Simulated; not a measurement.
# Dielectric response of Li2Se (110) films

Wanted: ε of antifluorite Li2Se (110) by finite fields on slabs, and the band edges against the vacuum where run.

Program: an electronic-structure code. Level of theory: plane-wave DFT, PBEsol, built-in PAW. Results are calculated unless marked as measured.

Report form: the programs' logs are mostly left out.

## Step 1: Starting point

The cell holds 12 atoms: 4 Se and 8 Li. Cell: a = 4.243 Å, b = 6.000 Å, c = 24.364 Å, α = 90.0°, β = 90.0°, γ = 90.0°. It derives from Li2Se (antifluorite Li2Se). Vacuum lies along c.

## Step 2: Relaxing the slab, 12 atoms, units 4

The structure is relaxed first, because levels and dipoles at a surface follow the positions of the outer atoms.

Input file input.yaml:

```yaml
crystal:
  lattice:
    - [4.24264069, 0.0, 0.0]
    - [0.0, 6.0, 0.0]
    - [0.0, 0.0, 24.3639610307]
  atoms:
    - { symbol: Se, position: [0.5, 0.5, 0.3693980625] }
    - { symbol: Li, position: [0.0, 0.75, 0.3693980625] }
    - { symbol: Li, position: [0.0, 0.25, 0.3693980625] }
    - { symbol: Se, position: [0.0, 0.0, 0.4564660208] }
    - { symbol: Li, position: [0.5, 0.25, 0.4564660208] }
    - { symbol: Li, position: [0.5, 0.75, 0.4564660208] }
    - { symbol: Se, position: [0.5, 0.5, 0.5435339792] }
    - { symbol: Li, position: [0.0, 0.75, 0.5435339792] }
    - { symbol: Li, position: [0.0, 0.25, 0.5435339792] }
    - { symbol: Se, position: [0.0, 0.0, 0.6306019375] }
    - { symbol: Li, position: [0.5, 0.25, 0.6306019375] }
    - { symbol: Li, position: [0.5, 0.75, 0.6306019375] }
kpoints:
  mp_grid: { grid: [6, 6, 1] }
hamiltonian:
  xc: pbesol
scf:
  occupations: { method: fixed }
  convergence: { dr2_threshold: 1.0e-09 }
efield:
  axis: 3
  dipole_correction: true
  ramp_position: 0.97
  ramp_width: 0.06
relax:
  f_tol: 0.003
  max_steps: 100
output:
  eigenvalues: true
  write_potential: true
  write_density: true
  volumetric_format: npy
```

Started as:

```
$ dft run input.yaml --threads 4 --pin off --max-ram 12288MiB --backend cpu --events-out ev --progress --plain --runs-dir out
```

The job ended after 1.7 min (4 threads of Arm Neoverse V1, shared host; peak memory 1.3 GiB).

Relaxation path:

```csv
step,energy less that of the first step (eV),largest force component (eV/Å)
1,0.0000,0.5957
2,-0.2831,0.1138
3,-0.3091,0.0570
4,-0.3117,0.0364
5,-0.3120,0.0335
6,-0.3123,0.0011
```

The run keeps the 4 symmetry operations that it works with, so distortions that break them were not tested.

The atoms that moved most (Å):

```csv
atom,dx,dy,dz,length
Li11,0.000,-0.168,-0.184,0.249
Li12,0.000,0.168,-0.184,0.249
Li2,0.000,-0.168,0.184,0.249
Li3,0.000,0.168,0.184,0.249
Se1,0.000,0.000,0.085,0.085
Se10,0.000,0.000,-0.085,0.085
Se4,0.000,0.000,-0.040,0.040
Se7,0.000,0.000,0.040,0.040
```

Numbers from this step:

* gap on the k-mesh: 3.165 eV
* dipole along the normal: -9.38e-7 e·Å
* ionisation energy, upper face: 5.274 eV
* electron affinity, upper face: 2.110 eV

Running mean over 2.121 Å of the planar mean; the ramp of the sawtooth is left out. Electron's electrostatic potential energy less the highest filled level against z:

z (Å), electron's electrostatic potential energy less the highest filled level (eV) and a bar from the least value:
```
      3.0       5.27 ##############################
      3.5       5.27 ##############################
      4.0       5.27 ##############################
      4.5       5.27 ##############################
      5.0       5.27 ##############################
      5.5       5.27 ##############################
      6.0       5.25 ##############################
      6.5       5.20 ##############################
      7.0       4.98 ############################
      7.5       4.22 ########################
      8.0       2.67 ################
      8.5       0.95 #######
      9.0       0.05 ###
      9.5      -0.27 #
     10.0      -0.47 
     10.5      -0.39 
     11.0      -0.14 ##
     11.5      -0.03 ##
     12.0      -0.05 ##
     12.5      -0.04 ##
     13.0      -0.05 ##
     13.5      -0.20 #
     14.0      -0.45 
     14.5      -0.43 
     15.0      -0.20 #
     15.5       0.20 ####
     16.0       1.37 ##########
     16.5       3.16 ###################
     17.0       4.50 ##########################
     17.5       5.07 #############################
     18.0       5.22 ##############################
     18.5       5.26 ##############################
     19.0       5.27 ##############################
     19.5       5.27 ##############################
     20.0       5.27 ##############################
     20.5       5.27 ##############################
     21.0       5.27 ##############################
```

The relaxation took 6 steps and lowered the energy by 0.31 eV; the largest force on the free atoms ends at 0.0011 eV/Å.

The gap is 3.16 eV, with the valence edge 5.27 eV and the conduction edge 2.11 eV under the upper vacuum level.

## Step 3: Single point, 12 atoms, units 4, field 0.05 V/Å

A sawtooth potential applies the field, turning back in the middle of the vacuum. With the dipole correction the typed value is the field outside the slab. The induced dipole is small, so the SCF threshold is tight.

Input file input.yaml:

```yaml
crystal:
  lattice:
    - [4.24264069, 0.0, 0.0]
    - [0.0, 6.0, 0.0]
    - [0.0, 0.0, 24.3639610307]
  atoms:
    - { symbol: Se, position: [0.5, 0.5, 0.3729044507] }
    - { symbol: Li, position: [0.0, 0.7220523134, 0.3769613437] }
    - { symbol: Li, position: [0.0, 0.2779476866, 0.3769613437] }
    - { symbol: Se, position: [0.0, 0.0, 0.4548410481] }
    - { symbol: Li, position: [0.5, 0.2517169842, 0.457243368] }
    - { symbol: Li, position: [0.5, 0.7482830158, 0.457243368] }
    - { symbol: Se, position: [0.5, 0.5, 0.5451589513] }
    - { symbol: Li, position: [0.0, 0.7517169832, 0.5427566332] }
    - { symbol: Li, position: [0.0, 0.2482830168, 0.5427566332] }
    - { symbol: Se, position: [0.0, 0.0, 0.6270955509] }
    - { symbol: Li, position: [0.5, 0.2220523101, 0.6230386545] }
    - { symbol: Li, position: [0.5, 0.7779476899, 0.6230386545] }
kpoints:
  mp_grid: { grid: [6, 6, 1] }
hamiltonian:
  xc: pbesol
scf:
  occupations: { method: fixed }
  convergence: { dr2_threshold: 1.0e-10 }
efield:
  axis: 3
  dipole_correction: true
  ramp_position: 0.97
  ramp_width: 0.06
  amplitude: 0.05
output:
  write_potential: true
  write_density: true
  volumetric_format: npy
```

The job ended after 21 s (4 threads; peak memory 1.4 GiB; 83 s of CPU time).

Numbers from this step:

| Item | Value |
| --- | --- |
| gap on the k-mesh | 3.158 eV |
| dipole along the normal | 0.05065 e·Å |

The dipole is 0.0506 e·Å, and the gap on the mesh 3.158 eV.

## Step 4: Atoms held, 12 atoms, units 4, field -0.05 V/Å

input.yaml, as its differences from that of step 3:

```diff
@@ -30,3 +30,3 @@
   ramp_width: 0.06
-  amplitude: 0.05
+  amplitude: -0.05
 output:
```

The job ended after 21 s (4 threads; peak memory 1.4 GiB; 82 s of CPU time).

The dipole is -0.0506 e·Å, and the gap on the mesh 3.158 eV.

## Step 5: Response with the atoms held, 12 atoms, units 4

This step: plane-wave DFT, PBEsol, built-in PAW; response to a field along the normal, atoms held.

The two fields give this film's response with the atoms held: the electronic part.

Numbers from this step:

* equivalent conductor thickness p/(ε₀AE): 7.200 Å
* distance between the outer atoms: 6.193 Å
* thickness: 8.485 Å

Local field over the applied field, running mean. From the potentials at -0.05 and 0.05 V/Å; running mean over 2.121 Å, taken twice. The local field over applied field by z:

```csv
z (Å),local field over applied field
4.5,0.997
5.0,0.991
5.5,0.977
6.0,0.946
6.5,0.886
7.0,0.792
7.5,0.667
8.0,0.523
8.5,0.385
9.0,0.276
9.5,0.208
10.0,0.182
10.5,0.189
11.0,0.209
11.5,0.229
12.0,0.241
12.5,0.239
13.0,0.224
13.5,0.203
14.0,0.185
14.5,0.185
15.0,0.222
15.5,0.302
16.0,0.420
16.5,0.563
17.0,0.704
17.5,0.821
18.0,0.906
18.5,0.956
19.0,0.982
19.5,0.993
20.0,0.997
```

Electrons, planar mean, per unit field. Induced electron density against z:

```csv
z (Å),induced electron density (e/Å³ per V/Å)
4.5,9.7e-6
5.0,2.8e-5
5.5,7.7e-5
6.0,2.0e-4
6.5,5.0e-4
7.0,0.00114
7.5,0.00214
8.0,0.00272
8.5,0.00158
9.0,9.1e-4
9.5,6.5e-4
10.0,-2.9e-4
10.5,-0.00110
11.0,-2.8e-4
11.5,6.2e-5
12.0,8.9e-5
12.5,-1.7e-4
13.0,1.5e-4
13.5,5.0e-4
14.0,0.00104
14.5,-8.7e-5
15.0,-6.6e-4
15.5,-0.00100
16.0,-0.00199
16.5,-0.00270
17.0,-0.00186
17.5,-9.2e-4
18.0,-3.9e-4
18.5,-1.6e-4
19.0,-5.9e-5
19.5,-2.1e-5
20.0,-7.2e-6
```

By hand: between -0.05 and 0.05 V/Å the dipole changes by 0.1013 e·Å, a slope of 1.013 e·Å²/V. A perfect conductor of thickness t has p = ε₀AEt, so t = 180.95 × 1.013 / 25.456 = 7.20 Å (e/ε₀ = 180.95 V·Å, A in Å²).

The induced dipole is that of a conductor 7.20 Å thick.

## Step 6: Relaxing in the field, 12 atoms, field 0.05 V/Å

This step: plane-wave DFT, PBEsol, built-in PAW.

Now the atoms may follow the field. A weak field makes forces of meV/Å to tens of meV/Å, so the force tolerance is set well below the usual one.

input.yaml, as its differences from that of step 4:

```diff
@@ -30,3 +30,6 @@
   ramp_width: 0.06
-  amplitude: -0.05
+  amplitude: 0.05
+relax:
+  f_tol: 0.0006
+  max_steps: 70
 output:
```

Wall time 47 s (4 threads); peak memory 1.2 GiB.

Hardly anything moved in the relaxation; the energy changed by under 0.2 meV an atom.

Numbers from this step:

```yaml
gap_on_the_k_mesh: 3.161 eV
dipole_along_the_normal: 0.05820 e·Å
```

The relaxation took 4 steps and lowered the energy by 1.9e-4 eV; the largest force on the free atoms ends at 3.3e-4 eV/Å.

The dipole is 0.0582 e·Å, and the gap on the mesh 3.161 eV.

## Step 7: Relaxing in the field, 12 atoms, field -0.05 V/Å

The opposite sign, again from the field-free geometry; the difference of the two cancels what relaxes without a field.

input.yaml, as its differences from that of step 6:

```diff
@@ -30,3 +30,3 @@
   ramp_width: 0.06
-  amplitude: 0.05
+  amplitude: -0.05
 relax:
```

Run time: 47 s. Hardware: 4 threads; peak memory 1.2 GiB; 3 min of CPU time.

No atom moved by 0.005 Å in the relaxation.

The relaxation took 4 steps and lowered the energy by 1.9e-4 eV; the largest force on the free atoms ends at 3.3e-4 eV/Å.

The dipole is -0.0582 e·Å, and the gap on the mesh 3.161 eV.

## Step 8: Response with the atoms relaxed, 12 atoms, units 4

This step: plane-wave DFT, PBEsol, built-in PAW; response to a field along the normal, atoms relaxed.

The two relaxed runs give the static response.

Numbers from this step:

- equivalent conductor thickness p/(ε₀AE): 8.274 Å

Local field over the applied field, running mean. From the potentials at -0.05 and 0.05 V/Å; running mean over 2.121 Å, taken twice. Table of local field over applied field by z:

```csv
z (Å),local field over applied field
4.5,0.997
5.0,0.990
5.5,0.974
6.0,0.927
6.5,0.841
7.0,0.747
7.5,0.588
8.0,0.431
8.5,0.301
9.0,0.143
9.5,0.0781
10.0,0.0696
10.5,0.0759
11.0,0.124
11.5,0.164
12.0,0.165
12.5,0.164
13.0,0.159
13.5,0.107
14.0,0.0715
14.5,0.0754
15.0,0.0826
15.5,0.183
16.0,0.337
16.5,0.471
17.0,0.635
17.5,0.778
18.0,0.863
18.5,0.945
19.0,0.980
19.5,0.993
20.0,0.997
```

The induced dipole is that of a conductor 8.27 Å thick.

## Step 9: Relaxation, 18 atoms, units 6

This step: plane-wave DFT, PBEsol, built-in PAW.

System of this step: Li2Se (110), 6 units. The cell holds 18 atoms: 6 Se and 12 Li. Its edges and angles: a = 4.243 Å, b = 6.000 Å, c = 28.607 Å, α = 90.0°, β = 90.0°, γ = 90.0°. It derives from Li2Se (antifluorite Li2Se). Vacuum lies along c.

The next thickness, treated alike, so that differences show the interior and the faces cancel.

Input file input.yaml:

```yaml
crystal:
  lattice:
    - [4.24264069, 0.0, 0.0]
    - [0.0, 6.0, 0.0]
    - [0.0, 0.0, 28.6066017178]
  atoms:
    - { symbol: Se, position: [0.5, 0.5, 0.3146126929] }
    - { symbol: Li, position: [0.0, 0.75, 0.3146126929] }
    - { symbol: Li, position: [0.0, 0.25, 0.3146126929] }
    - { symbol: Se, position: [0.0, 0.0, 0.3887676157] }
    - { symbol: Li, position: [0.5, 0.25, 0.3887676157] }
    - { symbol: Li, position: [0.5, 0.75, 0.3887676157] }
    - { symbol: Se, position: [0.5, 0.5, 0.4629225386] }
    - { symbol: Li, position: [0.0, 0.75, 0.4629225386] }
    - { symbol: Li, position: [0.0, 0.25, 0.4629225386] }
    - { symbol: Se, position: [0.0, 0.0, 0.5370774614] }
    - { symbol: Li, position: [0.5, 0.25, 0.5370774614] }
    - { symbol: Li, position: [0.5, 0.75, 0.5370774614] }
    - { symbol: Se, position: [0.5, 0.5, 0.6112323843] }
    - { symbol: Li, position: [0.0, 0.75, 0.6112323843] }
    - { symbol: Li, position: [0.0, 0.25, 0.6112323843] }
    - { symbol: Se, position: [0.0, 0.0, 0.6853873071] }
    - { symbol: Li, position: [0.5, 0.25, 0.6853873071] }
    - { symbol: Li, position: [0.5, 0.75, 0.6853873071] }
kpoints:
  mp_grid: { grid: [6, 6, 1] }
hamiltonian:
  xc: pbesol
scf:
  occupations: { method: fixed }
  convergence: { dr2_threshold: 1.0e-09 }
efield:
  axis: 3
  dipole_correction: true
  ramp_position: 0.97
  ramp_width: 0.06
relax:
  f_tol: 0.003
  max_steps: 100
output:
  eigenvalues: true
  write_potential: true
  write_density: true
  volumetric_format: npy
  elf: true
```

Run time: 3.2 min. Hardware: 4 threads; peak memory 1.9 GiB; 13 min of CPU time.

Step by step:

```csv
step,energy less that of the first step (eV),largest force component (eV/Å)
1,0.0000,0.6114
2,-0.2846,0.1133
3,-0.3145,0.0449
4,-0.3184,0.0150
5,-0.3185,0.0243
6,-0.3187,0.0013
```

The run keeps the 4 symmetry operations that it works with, so distortions that break them were not tested.

The atoms that moved most (Å):

```csv
atom,dx,dy,dz,length
Li18,0.000,0.168,-0.214,0.272
Li17,0.000,-0.168,-0.214,0.272
Li3,0.000,0.168,0.214,0.272
Li2,0.000,-0.168,0.214,0.272
Se16,0.000,0.000,-0.103,0.103
Se1,0.000,0.000,0.103,0.103
Li15,0.000,-0.014,-0.042,0.044
Li14,0.000,0.014,-0.042,0.044
```

The relaxation took 6 steps and lowered the energy by 0.32 eV; the largest force on the free atoms ends at 0.0013 eV/Å.

The gap is 3.12 eV, with the valence edge 5.29 eV and the conduction edge 2.17 eV under the upper vacuum level.

## Step 10: Single point, 18 atoms, units 6, field 0.05 V/Å

Input file input.yaml:

```yaml
crystal:
  lattice:
    - [4.24264069, 0.0, 0.0]
    - [0.0, 6.0, 0.0]
    - [0.0, 0.0, 28.6066017178]
  atoms:
    - { symbol: Se, position: [0.5, 0.5, 0.3182113442] }
    - { symbol: Li, position: [0.0, 0.7220106746, 0.3220995108] }
    - { symbol: Li, position: [0.0, 0.2779893254, 0.3220995108] }
    - { symbol: Se, position: [0.0, 0.0, 0.3888324708] }
    - { symbol: Li, position: [0.5, 0.2523563585, 0.3902353096] }
    - { symbol: Li, position: [0.5, 0.7476436415, 0.3902353096] }
    - { symbol: Se, position: [0.5, 0.5, 0.4642350464] }
    - { symbol: Li, position: [0.0, 0.7486644007, 0.4631259742] }
    - { symbol: Li, position: [0.0, 0.2513355993, 0.4631259742] }
    - { symbol: Se, position: [0.0, 0.0, 0.5357649577] }
    - { symbol: Li, position: [0.5, 0.2486643894, 0.5368740281] }
    - { symbol: Li, position: [0.5, 0.7513356106, 0.5368740281] }
    - { symbol: Se, position: [0.5, 0.5, 0.6111675301] }
    - { symbol: Li, position: [0.0, 0.7523563529, 0.6097646876] }
    - { symbol: Li, position: [0.0, 0.2476436471, 0.6097646876] }
    - { symbol: Se, position: [0.0, 0.0, 0.6817886544] }
    - { symbol: Li, position: [0.5, 0.2220106638, 0.6779004879] }
    - { symbol: Li, position: [0.5, 0.7779893362, 0.6779004879] }
kpoints:
  mp_grid: { grid: [6, 6, 1] }
hamiltonian:
  xc: pbesol
scf:
  occupations: { method: fixed }
  convergence: { dr2_threshold: 1.0e-10 }
efield:
  axis: 3
  dipole_correction: true
  ramp_position: 0.97
  ramp_width: 0.06
  amplitude: 0.05
output:
  write_potential: true
  write_density: true
  volumetric_format: npy
```

Run time: 43 s. Hardware: 4 threads; peak memory 2 GiB.

The dipole is 0.0735 e·Å, and the gap on the mesh 3.092 eV.

## Step 11: Single point, 18 atoms, units 6, field -0.05 V/Å

input.yaml, as its differences from that of step 10:

```diff
@@ -36,3 +36,3 @@
   ramp_width: 0.06
-  amplitude: 0.05
+  amplitude: -0.05
 output:
```

The job ended after 42 s (4 threads; peak memory 2 GiB; 2.7 min of CPU time).

The dipole is -0.0734 e·Å, and the gap on the mesh 3.092 eV.

## Step 12: Response with the atoms held, 18 atoms, units 6

This step: plane-wave DFT, PBEsol, built-in PAW; response to a field along the normal, atoms held.

Local field over the applied field, running mean. From the potentials at -0.05 and 0.05 V/Å; running mean over 2.121 Å, taken twice. Local field over applied field against z:

```csv
z (Å),local field over applied field
5,0.991
6,0.947
7,0.796
8,0.529
9,0.282
10,0.188
11,0.210
12,0.235
13,0.229
14,0.217
15,0.221
16,0.234
17,0.229
18,0.196
19,0.205
20,0.365
21,0.643
22,0.872
23,0.973
24,0.996
```

The induced dipole is that of a conductor 10.44 Å thick.

## Step 13: Relaxation, 27 atoms, units 9

This step: plane-wave DFT, PBEsol, built-in PAW.

System of this step: Li2Se (110), 9 units. The cell holds 27 atoms: 9 Se and 18 Li. Cell: a = 4.243 Å, b = 6.000 Å, c = 34.971 Å, α = 90.0°, β = 90.0°, γ = 90.0°. It derives from Li2Se (antifluorite Li2Se). Vacuum lies along c.

Input file input.yaml:

```yaml
crystal:
  lattice:
    - [4.24264069, 0.0, 0.0]
    - [0.0, 6.0, 0.0]
    - [0.0, 0.0, 34.9705627485]
  atoms:
    - { symbol: Se, position: [0.5, 0.5, 0.2573593129] }
    - { symbol: Li, position: [0.0, 0.75, 0.2573593129] }
    - { symbol: Li, position: [0.0, 0.25, 0.2573593129] }
    - { symbol: Se, position: [0.0, 0.0, 0.3180194847] }
    - { symbol: Li, position: [0.5, 0.25, 0.3180194847] }
    - { symbol: Li, position: [0.5, 0.75, 0.3180194847] }
    - { symbol: Se, position: [0.5, 0.5, 0.3786796564] }
    - { symbol: Li, position: [0.0, 0.75, 0.3786796564] }
[... 15 atom lines left out ...]
    - { symbol: Li, position: [0.5, 0.75, 0.6819805153] }
    - { symbol: Se, position: [0.5, 0.5, 0.7426406871] }
    - { symbol: Li, position: [0.0, 0.75, 0.7426406871] }
    - { symbol: Li, position: [0.0, 0.25, 0.7426406871] }
kpoints:
  mp_grid: { grid: [6, 6, 1] }
hamiltonian:
  xc: pbesol
scf:
  occupations: { method: fixed }
  convergence: { dr2_threshold: 1.0e-09 }
efield:
  axis: 3
  dipole_correction: true
  ramp_position: 0.97
  ramp_width: 0.06
relax:
  f_tol: 0.003
  max_steps: 100
output:
  eigenvalues: true
  dos: { projected: true, e_range: [-7, 7] }
  write_potential: true
  write_density: true
  volumetric_format: npy
checkpoint:
  write: rel9.run
  compress: false
  write_wavefunctions: false
```

Wall time 8.2 min (4 threads); peak memory 3 GiB; 32 min of CPU time.

Relaxation path:

```csv
step,energy less that of the first step (eV),largest force component (eV/Å)
1,0.0000,0.6132
2,-0.2842,0.1133
3,-0.3179,0.0415
4,-0.3235,0.0261
5,-0.3243,0.0054
6,-0.3243,0.0008
```

The run keeps the 4 symmetry operations that it works with, so distortions that break them were not tested.

The atoms that moved most (Å):

```csv
atom,dx,dy,dz,length
Li3,0.000,0.168,0.257,0.307
Li2,0.000,-0.168,0.257,0.307
Li27,0.000,0.168,-0.257,0.307
Li26,0.000,-0.168,-0.257,0.307
Se1,0.000,0.000,0.143,0.143
Se25,0.000,0.000,-0.143,0.143
Li5,0.000,0.015,0.082,0.084
Li6,0.000,-0.015,0.082,0.084
```

Running mean over 2.121 Å of the planar mean; the ramp of the sawtooth is left out. Electron's electrostatic potential energy less the highest filled level against z:

z (Å), electron's electrostatic potential energy less the highest filled level (eV) and a bar from the least value:
```
        4       5.29 ##############################
        5       5.28 ##############################
        6       5.27 ##############################
        7       5.04 #############################
        8       2.90 ##################
        9       0.09 ###
       10      -0.46 
       11      -0.17 ##
       12      -0.10 ##
       13      -0.10 ##
       14      -0.18 #
       15      -0.13 ##
       16      -0.14 ##
       17      -0.14 ##
       18      -0.14 ##
       19      -0.14 ##
       20      -0.13 ##
       21      -0.17 ##
       22      -0.10 ##
       23      -0.10 ##
       24      -0.18 #
       25      -0.45 
       26       0.13 ###
       27       3.01 ##################
       28       5.05 #############################
       29       5.27 ##############################
       30       5.29 ##############################
       31       5.29 ##############################
```

The relaxation took 6 steps and lowered the energy by 0.32 eV; the largest force on the free atoms ends at 7.7e-4 eV/Å.

The gap is 2.97 eV, with the valence edge 5.29 eV and the conduction edge 2.32 eV under the upper vacuum level.

[end of part 1 of 2]

[Logs are printed without paths, hosts, clocks, repeated set-up lines and the standing remarks that a program may print on its own settings, such as how far it seeks lower states.]

[Hosts, paths, dates, database ids (printed as entryN), source tags and the programs' standing remarks are cut or masked in the printed files.]

[Maps of the electrostatic potential energy from the program leave out the sawtooth potential of an applied field or a dipole correction, so their vacuum need not be flat; planar profiles and work functions include it.]
